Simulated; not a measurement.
# Fe(100) / 4.0 Å vacuum / Pt(100) under bias

How does Fe(100) / 4.0 Å vacuum / Pt(100) conduct as the bias rises, and where does the voltage fall?

Main program and level: unnamed code; plane-wave DFT, PBE, PAW files, collinear spin; density and current solved under bias between two reservoirs (Landauer), atoms on ideal sites; PAW set soft_1.

### 1. Set-up

The cell holds 30 atoms: 17 Fe and 13 Pt. Its edges and angles: a = 2.866 Å, b = 2.866 Å, c = 62.955 Å, α = 90.0°, β = 90.0°, γ = 90.0°. It derives from Fe and Pt. Regions: left lead, 17 atoms (17 Fe); right lead, 13 atoms (13 Pt). Vacuum lies along c.

### 2. Under bias

The density is solved on a 7×7 mesh with one point along the slab's normal, since vacuum closes the cell; the transmission takes a finer 14×14 mesh, because tunnelling weighs small parts of the zone. The current is taken at 300 K, and the energy step of 0.036 eV resolves that Fermi function; the density is filled with the wider smearing of 0.1 eV, which the coarser mesh needs. The outer part of each lead acts as a reservoir. Both signs of the bias are run because the two electrodes differ.

Input file input.yaml:

```yaml
crystal:
  lattice:
    - [2.8665, 0.0, 0.0]
    - [0.0, 2.8665, 0.0]
    - [0.0, 0.0, 62.9548585333]
  atoms:
    - { symbol: Fe, position: [0.0, 0.0, 0.1111907828], spin: 3.0 }
    - { symbol: Fe, position: [0.5, 0.5, 0.1339570956], spin: 3.0 }
    - { symbol: Fe, position: [0.0, 0.0, 0.1567234083], spin: 3.0 }
    - { symbol: Fe, position: [0.5, 0.5, 0.1794897211], spin: 3.0 }
    - { symbol: Fe, position: [0.0, 0.0, 0.2022560339], spin: 3.0 }
    - { symbol: Fe, position: [0.5, 0.5, 0.2250223466], spin: 3.0 }
    - { symbol: Fe, position: [0.0, 0.0, 0.2477886594], spin: 3.0 }
    - { symbol: Fe, position: [0.5, 0.5, 0.2705549722], spin: 3.0 }
    - { symbol: Fe, position: [0.0, 0.0, 0.293321285], spin: 3.0 }
    - { symbol: Fe, position: [0.5, 0.5, 0.3160875977], spin: 3.0 }
    - { symbol: Fe, position: [0.0, 0.0, 0.3388539105], spin: 3.0 }
    - { symbol: Fe, position: [0.5, 0.5, 0.3616202233], spin: 3.0 }
    - { symbol: Fe, position: [0.0, 0.0, 0.3843865361], spin: 3.0 }
    - { symbol: Fe, position: [0.5, 0.5, 0.4071528488], spin: 3.0 }
    - { symbol: Fe, position: [0.0, 0.0, 0.4299191616], spin: 3.0 }
    - { symbol: Fe, position: [0.5, 0.5, 0.4526854744], spin: 3.0 }
    - { symbol: Fe, position: [0.0, 0.0, 0.4754517872], spin: 3.0 }
    - { symbol: Pt, position: [0.0, 0.0, 0.5389893773] }
    - { symbol: Pt, position: [0.5, 0.5, 0.5681410306] }
    - { symbol: Pt, position: [0.0, 0.0, 0.597292684] }
    - { symbol: Pt, position: [0.5, 0.5, 0.6264443373] }
    - { symbol: Pt, position: [0.0, 0.0, 0.6555959906] }
    - { symbol: Pt, position: [0.5, 0.5, 0.6847476439] }
    - { symbol: Pt, position: [0.0, 0.0, 0.7138992973] }
    - { symbol: Pt, position: [0.5, 0.5, 0.7430509506] }
    - { symbol: Pt, position: [0.0, 0.0, 0.7722026039] }
    - { symbol: Pt, position: [0.5, 0.5, 0.8013542572] }
    - { symbol: Pt, position: [0.0, 0.0, 0.8305059106] }
    - { symbol: Pt, position: [0.5, 0.5, 0.8596575639] }
    - { symbol: Pt, position: [0.0, 0.0, 0.8888092172] }
magnetization:
  spin_polarized: true
kpoints:
  mp_grid: { grid: [7, 7, 1] }
hamiltonian:
  xc: pbe
  pseudopotentials: { kind: paw, paw: { folder: soft_1 } }
scf:
  occupations: { method: fermi_dirac, width: 0.1 }
  max_iter: 80
output:
  current_voltage:
    leads: [[7, 9], [22, 24]]
    bias: [0.8, -0.8, 1.6, -1.6]
    kmesh: [14, 14]
    de: 0.036
    electrode_ends: [16, 17]
  write_potential: true
  write_density: true
  volumetric_format: npy
  elf: true
```

Started as:

```bash
$ dft run input.yaml --threads 4 --pin off --max-ram 15360MiB --backend cpu --events-out ev --progress --plain --runs-dir out
```

Numbers of over 12 decimals in the logs are rounded to 6 here.

Log:

```text
Engine: dft, aarch64-unknown-linux-gnu
Pseudopotentials: kind: paw
Pseudopotential: Fe, paw, valence charge 16, recommended cutoff 420 eV (normal), soft_1/Fe.paw
Pseudopotential: Pt, paw, valence charge 18, recommended cutoff 420 eV (normal), soft_1/Pt.paw
Functional definition: PBE
  parameter kappa = 0.804
  parameter beta = 0.066725
  exchange = pbe_x(kappa = kappa, mu = beta*pi^2/3)
  correlation = pbe_c(beta = beta)
Crystal: 30 atoms, lattice volume = 517.289 Å³
Basis set: ecut = 420 eV, 10119 PW (Γ)
Bands: 335, of which v1, the nominal top of the filled ones, is band 253 counted from 1 (252 counted from 0)
Symmetry: 8 space group operations
Space group: P4mm (ITA 99), of the structure as read, at distance tolerance 8.0e-5 Å
Magnetic group: BNS 99.163 (UNI 823), of the structure as read, at distance tolerance 8.0e-5 Å
k-points: 10 of 49
Non-local potential: Fe, projectors of the file, l = 0: 3, l = 1: 2, l = 2: 3, l = 3: 1
Non-local potential: Pt, projectors of the file, l = 0: 3, l = 1: 2, l = 2: 2, l = 3: 1
PAW form: soft (Blöchl's): semilocal exchange-correlation on the pseudo side does not see the compensation charge
PAW one-centre angular grid: Fe, 590 points (default); XC on 64 Gauss nodes
PAW one-centre angular grid: Pt, 590 points (default); XC on 64 Gauss nodes
Starting moments: Σ|m| = 51 μB on 17 of 30 sites
Initial wavefunctions: pseudopotential atomic-orbital guess
Functional: x = pbe(κ = 0.804, μ = 0.219515), c = pbe(β = 0.066725)
SCF iter   1: F=—  HF=-238989.693143 eV  |F-HF|=—  |Δ(HF+E_count)|=         —  Δρ=7.84e-2 (↑6.40e-2 ↓7.84e-2)  dr2=1.66e4  dr2_m=4.69e0  M=39.069 μB ∫|m|=39.822 μB  β_m=0.30  ethr=3.10e-3  ⟨swp⟩=6.8  Hψ=26600  notcnv=0  defer=378
Mixer restart at iter 1: flushing history
preconditioner: auto → LDOS  [metal: Δε(μ)=0.009 eV  Ē_g=7.649 eV  σ=0.100 eV  W_gap=0.02  n_scr=186 (ndim 8)  ℏωp=26.6 eV  f_vac=0.201  D(μ)=31.06/eV (n_scr^D=354)]
spin=Collinear: LDOS preconditioning applied to the charge; magnetization (m = ρ↑ − ρ↓) channel mixes plain (no charge-response kernel on spin).
SCF iter   2: F=—  HF=-238971.473501 eV  |F-HF|=—  |Δ(HF+E_count)|=    1.82e1  Δρ=4.51e-2 (↑4.39e-2 ↓4.51e-2)  dr2=4.23e3  dr2_m=7.34e-1  M=42.422 μB ∫|m|=43.569 μB  β_m=0.35  ethr=3.10e-3  ⟨swp⟩=2.7  Hψ=12883  notcnv=0  defer=718
SCF iter   3: F=—  HF=-238981.103219 eV  |F-HF|=—  |Δ(HF+E_count)|=    9.63e0  Δρ=1.58e-2 (↑1.56e-2 ↓1.58e-2)  dr2=5.70e1  dr2_m=9.38e-1  M=40.949 μB ∫|m|=42.504 μB  β_m=0.34  ethr=3.10e-3  ⟨swp⟩=2.9  Hψ=10861  notcnv=0  defer=753
SCF iter   4: F=—  HF=-238983.267568 eV  |F-HF|=—  |Δ(HF+E_count)|=    2.16e0  Δρ=1.11e-2 (↑9.81e-3 ↓1.11e-2)  dr2=2.11e1  dr2_m=4.12e-1  M=40.819 μB ∫|m|=42.521 μB  β_m=0.61  ethr=3.10e-3  ⟨swp⟩=2.0  Hψ=8099  notcnv=0  defer=764
SCF iter   5: F=—  HF=-238985.272806 eV  |F-HF|=—  |Δ(HF+E_count)|=    2.01e0  Δρ=8.27e-3 (↑8.27e-3 ↓4.59e-3)  dr2=1.58e0  dr2_m=5.87e-2  M=40.178 μB ∫|m|=42.113 μB  β_m=0.51  ethr=3.10e-3  ⟨swp⟩=2.1  Hψ=7905  notcnv=0  defer=781
SCF iter   6: F=—  HF=-238985.222505 eV  |F-HF|=—  |Δ(HF+E_count)|=   5.03e-2  Δρ=2.82e-3 (↑2.82e-3 ↓2.29e-3)  dr2=1.83e0  dr2_m=1.64e-2  M=40.201 μB ∫|m|=42.205 μB  β_m=0.43  ethr=3.11e-4  ⟨swp⟩=2.7  Hψ=10810  notcnv=0  defer=791
SCF iter   7: F=—  HF=-238985.205542 eV  |F-HF|=—  |Δ(HF+E_count)|=   1.70e-2  Δρ=1.61e-3 (↑1.61e-3 ↓1.33e-3)  dr2=1.87e-1  dr2_m=7.34e-3  M=40.264 μB ∫|m|=42.268 μB  β_m=0.72  ethr=3.11e-4  ⟨swp⟩=1.6  Hψ=7588  notcnv=0  defer=790
SCF iter   8: F=—  HF=-238985.213874 eV  |F-HF|=—  |Δ(HF+E_count)|=   8.33e-3  Δρ=1.09e-3 (↑1.09e-3 ↓9.78e-4)  dr2=1.43e-1  dr2_m=7.08e-4  M=40.338 μB ∫|m|=42.356 μB  β_m=0.59  ethr=3.69e-5  ⟨swp⟩=2.0  Hψ=8485  notcnv=0  defer=789
SCF iter   9: F=—  HF=-238985.214106 eV  |F-HF|=—  |Δ(HF+E_count)|=   2.32e-4  Δρ=6.45e-4 (↑3.98e-4 ↓6.45e-4)  dr2=2.66e-2  dr2_m=3.85e-4  M=40.315 μB ∫|m|=42.349 μB  β_m=0.51  ethr=2.82e-5  ⟨swp⟩=1.6  Hψ=7307  notcnv=0  defer=789
SCF iter  10: F=—  HF=-238985.213648 eV  |F-HF|=—  |Δ(HF+E_count)|=   4.57e-4  Δρ=2.34e-4 (↑1.59e-4 ↓2.34e-4)  dr2=1.47e-3  dr2_m=8.88e-5  M=40.280 μB ∫|m|=42.319 μB  β_m=0.68  ethr=5.26e-6  ⟨swp⟩=1.9  Hψ=7976  notcnv=0  defer=789
SCF iter  11: F=—  HF=-238985.213643 eV  |F-HF|=—  |Δ(HF+E_count)|=   5.17e-6  Δρ=9.72e-5 (↑9.72e-5 ↓8.31e-5)  dr2=9.37e-4  dr2_m=1.11e-5  M=40.271 μB ∫|m|=42.309 μB  β_m=0.65  ethr=2.90e-7  ⟨swp⟩=2.0  Hψ=9169  notcnv=0  defer=789
SCF iter  12: F=—  HF=-238985.213646 eV  |F-HF|=—  |Δ(HF+E_count)|=   2.84e-6  Δρ=6.79e-5 (↑6.79e-5 ↓3.43e-5)  dr2=9.03e-5  dr2_m=3.69e-6  M=40.268 μB ∫|m|=42.308 μB  β_m=0.54  ethr=1.85e-7  ⟨swp⟩=1.4  Hψ=7063  notcnv=0  defer=789
SCF iter  13: F=—  HF=-238985.213637 eV  |F-HF|=—  |Δ(HF+E_count)|=   8.64e-6  Δρ=2.03e-5 (↑2.03e-5 ↓1.75e-5)  dr2=2.40e-5  dr2_m=5.50e-7  M=40.267 μB ∫|m|=42.307 μB  β_m=0.62  ethr=1.78e-8  ⟨swp⟩=2.1  Hψ=9253  notcnv=0  defer=789
SCF iter  14: F=—  HF=-238985.213639 eV  |F-HF|=—  |Δ(HF+E_count)|=   1.92e-6  Δρ=1.55e-5 (↑1.55e-5 ↓1.15e-5)  dr2=6.28e-6  dr2_m=2.04e-7  M=40.267 μB ∫|m|=42.307 μB  β_m=0.58  ethr=4.74e-9  ⟨swp⟩=2.1  Hψ=8673  notcnv=0  defer=789
SCF iter  15: F=—  HF=-238985.213640 eV  |F-HF|=—  |Δ(HF+E_count)|=   3.32e-7  Δρ=1.21e-5 (↑1.21e-5 ↓5.50e-6)  dr2=1.26e-6  dr2_m=1.23e-7  M=40.267 μB ∫|m|=42.306 μB  β_m=0.48  ethr=1.24e-9  ⟨swp⟩=2.2  Hψ=9516  notcnv=0  defer=789
SCF iter  16: F=—  HF=-238985.213639 eV  |F-HF|=—  |Δ(HF+E_count)|=   2.32e-7  Δρ=3.76e-6 (↑3.76e-6 ↓1.92e-6)  dr2=2.59e-7  dr2_m=1.99e-8  M=40.266 μB ∫|m|=42.306 μB  β_m=0.50  ethr=2.48e-10  ⟨swp⟩=3.0  Hψ=11522  notcnv=0  defer=789
SCF iter  17: F=—  HF=-238985.213639 eV  |F-HF|=—  |Δ(HF+E_count)|=   6.43e-8  Δρ=2.12e-6 (↑2.12e-6 ↓1.09e-6)  dr2=5.25e-8  dr2_m=5.67e-9  M=40.266 μB ∫|m|=42.306 μB  β_m=0.45  ethr=5.12e-11  ⟨swp⟩=2.2  Hψ=9281  notcnv=0  defer=789
SCF iter  18: F=—  HF=-238985.213639 eV  |F-HF|=—  |Δ(HF+E_count)|=   4.66e-9  Δρ=9.05e-7 (↑9.05e-7 ↓8.32e-7)  dr2=1.37e-7  dr2_m=8.69e-10  M=40.267 μB ∫|m|=42.306 μB  β_m=0.44  ethr=1.04e-11  ⟨swp⟩=2.0  Hψ=10200  notcnv=0  defer=789
SCF iter  19: F=-238985.213639 eV  HF=-238985.213639 eV  |F-HF|=4.10e-8  |Δ(HF+E_count)|=  5.82e-10  Δρ=5.58e-7 (↑5.58e-7 ↓5.21e-7)  dr2=4.18e-8  dr2_m=2.73e-10  M=40.267 μB ∫|m|=42.306 μB  ethr=1.04e-11  ⟨swp⟩=12.2  Hψ=30182  notcnv=0
SCF 1 converged in 19 iterations: F = -238985.213639 eV  dr2 = 4.18e-8
  greatest PAW one-centre occupation: 1.001 electrons in one spin orbital (limit 2), on the Fe atom at site 16 (counted from 0), in its partial waves of l = 1
bias +0 V, iteration  1: dr2 3.36e-1 eV, mean Fermi level 14.6309 eV
bias +0 V, iteration  2: dr2 1.47e-1 eV, mean Fermi level 14.6322 eV
bias +0 V, iteration  3: dr2 2.05e-2 eV, mean Fermi level 14.6318 eV
bias +0 V, iteration  4: dr2 9.39e-3 eV, mean Fermi level 14.6334 eV
bias +0 V, iteration  5: dr2 6.07e-3 eV, mean Fermi level 14.6305 eV
bias +0 V, iteration  6: dr2 2.36e-3 eV, mean Fermi level 14.6334 eV
bias +0 V, iteration  7: dr2 2.86e-4 eV, mean Fermi level 14.6329 eV
bias +0 V, iteration  8: dr2 3.21e-5 eV, mean Fermi level 14.6328 eV
bias +0 V, iteration  9: dr2 1.13e-4 eV, mean Fermi level 14.6328 eV
bias +0 V, iteration 10: dr2 4.96e-5 eV, mean Fermi level 14.6329 eV
bias +0 V, iteration 11: dr2 8.35e-6 eV, mean Fermi level 14.6328 eV
bias +0 V, iteration 12: dr2 2.55e-6 eV, mean Fermi level 14.6328 eV
bias +0 V, iteration 13: dr2 2.70e-6 eV, mean Fermi level 14.6328 eV
bias +0 V, iteration 14: dr2 3.69e-7 eV, mean Fermi level 14.6328 eV
bias +0 V, iteration 15: dr2 9.27e-7 eV, mean Fermi level 14.6328 eV
bias +0 V, iteration 16: dr2 8.29e-8 eV, mean Fermi level 14.6328 eV
bias +0.8 V, iteration  1: dr2 3.16e3 eV, mean Fermi level 14.7272 eV
bias +0.8 V, iteration  2: dr2 1.17e3 eV, mean Fermi level 14.6461 eV
bias +0.8 V, iteration  3: dr2 1.26e1 eV, mean Fermi level 14.6428 eV
bias +0.8 V, iteration  4: dr2 8.38e0 eV, mean Fermi level 14.6077 eV
bias +0.8 V, iteration  5: dr2 6.40e-1 eV, mean Fermi level 14.6576 eV
bias +0.8 V, iteration  6: dr2 3.68e-2 eV, mean Fermi level 14.6413 eV
bias +0.8 V, iteration  7: dr2 2.68e-2 eV, mean Fermi level 14.6387 eV
bias +0.8 V, iteration  8: dr2 6.74e-2 eV, mean Fermi level 14.6359 eV
bias +0.8 V, iteration  9: dr2 1.83e-2 eV, mean Fermi level 14.6385 eV
bias +0.8 V, iteration 10: dr2 5.48e-3 eV, mean Fermi level 14.6387 eV
bias +0.8 V, iteration 11: dr2 5.13e-4 eV, mean Fermi level 14.6382 eV
bias +0.8 V, iteration 12: dr2 4.29e-4 eV, mean Fermi level 14.6382 eV
bias +0.8 V, iteration 13: dr2 1.04e-4 eV, mean Fermi level 14.6384 eV
bias +0.8 V, iteration 14: dr2 5.48e-5 eV, mean Fermi level 14.6383 eV
bias +0.8 V, iteration 15: dr2 2.70e-6 eV, mean Fermi level 14.6383 eV
bias +0.8 V, iteration 16: dr2 1.25e-6 eV, mean Fermi level 14.6383 eV
bias +0.8 V, iteration 17: dr2 5.46e-6 eV, mean Fermi level 14.6383 eV
bias +0.8 V, iteration 18: dr2 2.22e-7 eV, mean Fermi level 14.6383 eV
bias +0.8 V, iteration 19: dr2 7.60e-7 eV, mean Fermi level 14.6383 eV
bias +0.8 V, iteration 20: dr2 2.14e-8 eV, mean Fermi level 14.6383 eV
bias -0.8 V, iteration  1: dr2 1.19e0 eV, mean Fermi level 14.6307 eV
bias -0.8 V, iteration  2: dr2 1.79e0 eV, mean Fermi level 14.6278 eV
bias -0.8 V, iteration  3: dr2 8.08e-1 eV, mean Fermi level 14.6258 eV
bias -0.8 V, iteration  4: dr2 2.19e-1 eV, mean Fermi level 14.6260 eV
[...]
bias -1.6 V, iteration 13: dr2 6.09e-5 eV, mean Fermi level 14.6342 eV
bias -1.6 V, iteration 14: dr2 2.34e-4 eV, mean Fermi level 14.6341 eV
bias -1.6 V, iteration 15: dr2 4.02e-5 eV, mean Fermi level 14.6343 eV
bias -1.6 V, iteration 16: dr2 3.91e-5 eV, mean Fermi level 14.6342 eV
bias -1.6 V, iteration 17: dr2 3.17e-6 eV, mean Fermi level 14.6343 eV
bias -1.6 V, iteration 18: dr2 2.02e-6 eV, mean Fermi level 14.6343 eV
bias -1.6 V, iteration 19: dr2 7.58e-7 eV, mean Fermi level 14.6343 eV
bias -1.6 V, iteration 20: dr2 1.90e-7 eV, mean Fermi level 14.6343 eV
bias -1.6 V, iteration 21: dr2 1.05e-6 eV, mean Fermi level 14.6343 eV
bias -1.6 V, iteration 22: dr2 4.43e-7 eV, mean Fermi level 14.6343 eV
bias -1.6 V, iteration 23: dr2 6.90e-7 eV, mean Fermi level 14.6343 eV
bias -1.6 V, iteration 24: dr2 6.11e-8 eV, mean Fermi level 14.6343 eV
transmission: 277 of 2736 steps passed
transmission: 548 of 2736 steps passed
[...]
transmission: 2808 of 2808 steps passed
WARN: The output density's exchange-correlation potential varies sharply where the density is thin. Do not read a vacuum level from v_tot or v_xc, or from such a field of the output density. On a cell that repeats whose density bears no net charge and no dipole along the vacuum's axis use v_es (v_loc + v_h of the components); under efield.dipole_correction with no amplitude use v_es + v_field, which holds any externa [...]
SCF converged after 19 iterations
Magnetization: 40.2665 μB (273.1333 up, 232.8667 down)
Absolute magnetization: 42.3084 μB (∫|ρ↑−ρ↓|, with the PAW one-centre terms)
Spin contamination: 1.6817 ħ² per cell (⟨S²⟩ above its minimum at these occupations)
Per-site moments (μB) at R_I (Å): [(2.986256, 1.024016), (2.414784, 1.024015), (2.413246, 1.024015), (2.292698, 1.024016), (2.295893, 1.024015), (2.276166, 1.024015), (2.278593, 1.024016), (2.272277, 1.024016), (2.273830, 1.024015), (2.272998, 1.024015), (2.276190, 1.024016), (2.280027, 1.024016), (2.289940, 1.024015), (2.297279, 1.024015), (2.397990, 1.024016), (2.412677, 1.024016), (3.019194, 1.024016), (0.010930,  [...]
Free energy (F): -238985.213639 eV
Harris-Foulkes:  -238985.213639 eV  (|F-HF|=4.10e-8)
Internal energy: -238984.011701 eV  (E = F + TS)
E sigma→0 (E₀):  -238984.612670 eV
Entropy (-TS):   -1.201939 eV (-40.065 meV/atom)
Fermi energy:    14.626333 eV
--- Per-component energies (eV) ---
  E_band       = -8337.232562
  E_kinetic    = 13358.058163
  E_local      = -1070835.957963  (includes V_loc(G=0)·N_el)
  E_nonlocal   = 7581.925811
  E_hartree    = 528575.397829
  E_xc         = -4890.097427
  E_vxc        = -5928.922356  (∫ρ·V_xc dr)
  E_paw        = -146787.827357  (= ΣΔE_a)
  E_vpaw       = -9663.100767  (= ΣTr[D̂ρ^β])
  E_aug_tail   = -0.003912  (compensation charges beyond the density's cutoff)
  E_ewald      = 434014.493155
  E_smearing   = -1.201939  (= −TS)
  E_closure    = -0.000000  (closes the sum)
  Σ components = -238985.213639   (vs F -238985.213639, Δ=0.00e0)
--- Band table (eV; the first three rows and the last of 20) ---
  k-point 0 ↑: bands = [... 249 lower, 13.5608, 13.5974, 13.6174, 13.6549, 13.6957, 13.6957, 13.7404, 13.8289, ... 78 higher]
  k-point 1 ↑: bands = [... 249 lower, 13.5675, 13.5710, 13.5820, 13.5935, 13.5996, 13.6005, 13.6417, 13.6982, ... 78 higher]
  k-point 2 ↑: bands = [... 249 lower, 13.5565, 13.5958, 13.6200, 13.6392, 13.6565, 13.6742, 13.6830, 13.6954, ... 78 higher]
  k-point 9 ↓: bands = [... 249 lower, 16.4031, 16.4296, 16.4945, 16.5168, 16.5600, 16.5715, 16.5786, 16.5866, ... 78 higher]
--- Current–voltage curve ---
  leads      : [7, 9] from 7.00 to 29.93 and [22, 24] from 33.93 to 55.95 Å, reservoirs outside 21.59 and 41.94
  electrodes : end at 29.93 and 33.93 Å
  density    : 359 bands, filled at a thermal energy of 1.000e-1 eV; current at 300 K
  bias (V)   current (A)   every other point   every other energy   edges, levels   drop (V)   electrons moved   misfit (meV)   iterations
        +0      0.0000e0            0.0000e0             0.0000e0        0.0000e0     +0.000            0.00e0           43.9   16
      +0.8     1.0794e-5           1.0456e-5            1.0803e-5       3.1560e-8     +0.741           1.56e-2           38.4   20
      -0.8    -1.1417e-5          -1.0341e-5           -1.1434e-5       1.9253e-7     -0.741          -8.59e-3           52.1   21
      +1.6     1.9277e-5           1.9192e-5            1.9322e-5       4.4245e-7     +1.475           3.30e-2           35.5   28
      -1.6    -2.8609e-5          -2.6320e-5           -2.8667e-5       2.3938e-7     -1.432          -1.09e-2           81.6   24
  At 0 V the conductance is 1.2556e-5 S, 1.5281e14 S/m².
```

Run time: 2 h. Hardware: 4 threads of Arm Neoverse V1, shared host; peak memory 6.4 GiB.

Numbers from this step:

```
free energy                 : -238985.2136 eV
energy at zero smearing     : -238984.6127 eV
Fermi energy                : 14.63 eV
magnetization               : 40.27 μB
absolute magnetization      : 42.31 μB
conductance at 0 V          : 1.53e14 S/m²
conductance at 0 V per cell : 0.1621 G₀
current at 0.8 V            : 1.08e-5 A
voltage drop at 0.8 V       : 0.7410 V
current at -0.8 V           : -1.14e-5 A
voltage drop at -0.8 V      : -0.7409 V
current at 1.6 V            : 1.93e-5 A
voltage drop at 1.6 V       : 1.475 V
current at -1.6 V           : -2.86e-5 A
voltage drop at -1.6 V      : -1.432 V
cell area                   : 8.217 Å²
```

Cell area 8.217 Å². Current through one cell against bias:

```
bias (V)  I (μA)  current ampere up (μA)  current_ampere down (μA)
   -1.60   -28.6                   -17.9                     -10.7
   -0.80   -11.4                   -9.01                     -2.41
    0.00       0                       0                         0
    0.80    10.8                    7.36                      3.44
    1.60    19.3                    13.0                      6.32
```

Curves for up to five of the biases; the window between the two Fermi levels is ±V/2. Transmission per spin, zone mean, spin up against energy, zero at the mean Fermi level; read off at these points:

```
energy (eV)    0 V  0.8 V  -0.8 V   1.6 V  -1.6 V
      -1.00      -      -       -   0.116   0.181
      -0.90      -      -       -   0.130   0.256
      -0.80      -      -       -   0.127   0.223
      -0.70      -      -       -   0.135   0.280
      -0.60      -  0.235   0.272   0.135   0.313
      -0.58      -  0.227   0.279   0.142   0.310
      -0.54      -  0.214   0.278   0.177   0.287
      -0.50      -  0.221   0.273   0.159   0.257
      -0.40      -  0.214   0.245  0.0855   0.250
      -0.30      -  0.217   0.283   0.177   0.270
      -0.25  0.271  0.207   0.296   0.191   0.270
      -0.20  0.263  0.217   0.289   0.190   0.288
      -0.10  0.278  0.237   0.291   0.204   0.265
       0.00  0.260  0.237   0.303   0.209   0.294
       0.04  0.261  0.235   0.303   0.217   0.302
       0.10  0.256  0.240   0.297   0.222   0.314
       0.18  0.277  0.229   0.296   0.228   0.309
       0.20  0.249  0.243   0.292   0.230   0.305
       0.25  0.255  0.258   0.313   0.249   0.313
       0.30      -  0.264   0.281   0.271   0.299
       0.40      -  0.272   0.282   0.258   0.309
       0.50      -  0.284   0.273   0.270   0.317
       0.54      -  0.292   0.286   0.271   0.326
       0.60      -  0.273   0.283   0.280   0.301
       0.70      -      -       -   0.299   0.297
       0.80      -      -       -   0.307   0.296
       0.90      -      -       -   0.315   0.306
       1.00      -      -       -   0.335   0.307
```

Curves for up to five of the biases; the window between the two Fermi levels is ±V/2. The transmission per spin, zone mean, spin down by energy, zero at the mean Fermi level; read off at these points:

```
energy (eV)     0 V   0.8 V  -0.8 V   1.6 V  -1.6 V
     -1.080       -       -       -  0.0192  0.0730
     -1.008       -       -       -  0.0189  0.0880
     -0.900       -       -       -  0.0319  0.0674
     -0.828       -       -       -  0.0349  0.0460
     -0.720       -       -       -  0.0281  0.0412
     -0.648       -  0.0866  0.0951  0.0332  0.0328
     -0.576       -  0.0710   0.102  0.0632  0.0355
     -0.468       -   0.104  0.0531  0.0503   0.106
     -0.396       -  0.0976  0.0299  0.0688  0.0588
     -0.288  0.0976   0.129  0.0421  0.0707  0.0890
     -0.216  0.0771   0.134  0.0588   0.121  0.0598
     -0.144  0.0519   0.136   0.104  0.0848   0.101
     -0.036  0.0425   0.135  0.0977   0.155   0.127
      0.000  0.0601   0.112  0.0742   0.183   0.137
      0.036  0.0789   0.120  0.0587   0.155   0.151
      0.108   0.128   0.102  0.0838   0.148   0.173
      0.144   0.103  0.0873  0.0474   0.159   0.142
      0.216  0.0513  0.0613  0.0861   0.156   0.158
      0.288  0.0762  0.0584   0.106   0.162   0.196
      0.396       -   0.146   0.123   0.150   0.262
      0.468       -   0.115   0.150   0.106   0.307
      0.576       -  0.0717   0.178  0.0694   0.408
      0.648       -  0.0840   0.198   0.110   0.414
      0.720       -       -       -   0.137   0.348
      0.828       -       -       -   0.105   0.258
      0.900       -       -       -  0.0874   0.194
      1.008       -       -       -   0.108   0.238
      1.080       -       -       -   0.129   0.219
```

(Continued in part 2 of 2.)

[Logs are printed without paths, hosts, clocks, repeated set-up lines and the standing remarks that a program may print on its own settings, such as how far it seeks lower states.]

[Hosts, paths, dates, database ids (printed as entryN), source tags and the programs' standing remarks are cut or masked in the printed files.]
